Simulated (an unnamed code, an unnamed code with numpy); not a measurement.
## Al7GaAs8 (alloy, x = 0.125, one random ordering in a cell of 16 atoms, cell built by hand): Seebeck coefficient, 300 K against p-type doping, fitted and tested on a withheld row

The structure was built from a prototype and need not be the compound's stable phase.

System: Al7GaAs8 (alloy, x = 0.125, one random ordering in a cell of 16 atoms, cell built by hand), 7 Al, 1 Ga and 8 As in the cell, space group F-43m. Cell as run: a = 8.026, b = 8.026, c = 8.026 Å, angles 60.0, 60.0, 60.0°, 16 atoms.

Method: DFT r2SCAN, scalar-relativistic, plane waves, PAW; PAW set soft_1 (unnamed code). Settings shared by all rows: cutoff 500 eV. The valence top is 3-fold degenerate, so holes have several branches whose masses depend on direction. Spin–orbit coupling, left out here, would split a branch off, which lowers the hole density of states and the p-type Seebeck coefficient. At 300 K and 1e18 cm⁻³ the holes give a Lorenz number of 2.52e-8 V²/K², against 1.86e-8 for one parabolic band: non-parabolic or further bands raise it, and so does an edge that the interpolation resolves poorly, so the value is rough. Semilocal functionals usually give gaps that are too small, and light masses that are too light along with them. Spin–orbit coupling is left out, which can shift and split bands of the heavier elements.

Boltzmann transport in rigid bands with a constant relaxation time, without phonon drag. Mean of the diagonal.

Results; the value marked ? is withheld:

| p-type doping (cm⁻³) | Seebeck coefficient, 300 K (μV/K) |
| --- | --- |
| 1.000e17 | 785.8 |
| 1.000e18 | 587.7 |
| 3.000e18 | 493.8 |
| 1.000e19 | 392.7 |
| 3.000e19 | ? |
| 1.000e20 | 217.4 |
| 3.000e20 | 138.5 |
| 1.000e21 | 53.8 |

**Question.** What Seebeck coefficient, 300 K should the row at p-type doping = 3.000e19 cm⁻³ hold? Fit a suitable law to the other rows.

**Law.** For a non-degenerate semiconductor the Seebeck coefficient moves by (k/e) ln 10 = 198 μV/K for each decade of carriers, a straight line in log10 n. Only rows with |S| over 200 μV/K (a picked bound, near the onset of degeneracy) and past any maximum of |S| are used. In symbols, S = c0 + c1 log10 n, with Seebeck coefficient, 300 K in μV/K.

**Fit.** Least squares on 5 rows: the means are 18.4954 for log10 n and 495.48 for the value; the sums about the means are Sxx = 5.00042 and Sxy = -950.061. So c1 = Sxy/Sxx = -189.996 and c0 = 495.48 − c1 × 18.4954 = 4009.54.

| p-type doping (cm⁻³) | log10 n | computed | fit | computed − fit |
| --- | --- | --- | --- | --- |
| 1.000e17 | 17 | 785.8 | 779.61 | 6.19 |
| 1.000e18 | 18 | 587.7 | 589.61 | -1.91 |
| 3.000e18 | 18.477 | 493.8 | 498.98 | -5.18 |
| 1.000e19 | 19 | 392.7 | 399.62 | -6.92 |
| 1.000e20 | 20 | 217.4 | 209.62 | 7.78 |

The slope is -190 μV/K a decade, 96 % of the non-degenerate 198.

**Prediction.** At p-type doping = 3.000e19 cm⁻³, log10 n = 19.477, so the law predicts 308.99 μV/K. The computed value is 304.8 μV/K, 4.19 below the prediction (1.4 % of it). The row lies between fitted rows, so this is an interpolation. The miss is smaller than the rms residual of the fit, 5.95.

Wall times in the study that this comes from, which may hold more runs than are used here (unnamed code, r2SCAN, Al7GaAs8, 16 atoms, k-mesh 4×4×4, cutoff 500 eV), all on 4 threads of Intel Xeon at 2.50GHz (Skylake/Cascade Lake), shared host:

| run | dense mesh | runs | wall time |
| --- | --- | --- | --- |
| SCF | – | 1 | 28 s |
| cell relaxation | – | 2 | 88 s to 1.9 min each |
| SCF, dense-mesh levels and bands, from a saved state | 6×6×6 | 1 | 92 s |
| SCF and states at listed k-points, from a saved state | – | 1 | 4 min |

Each time is that of one step. Some steps read the files of earlier runs, which need not all be listed here.

[Hosts, paths, dates, database ids (printed as entryN), source tags and the programs' standing remarks are cut or masked in the printed files.]
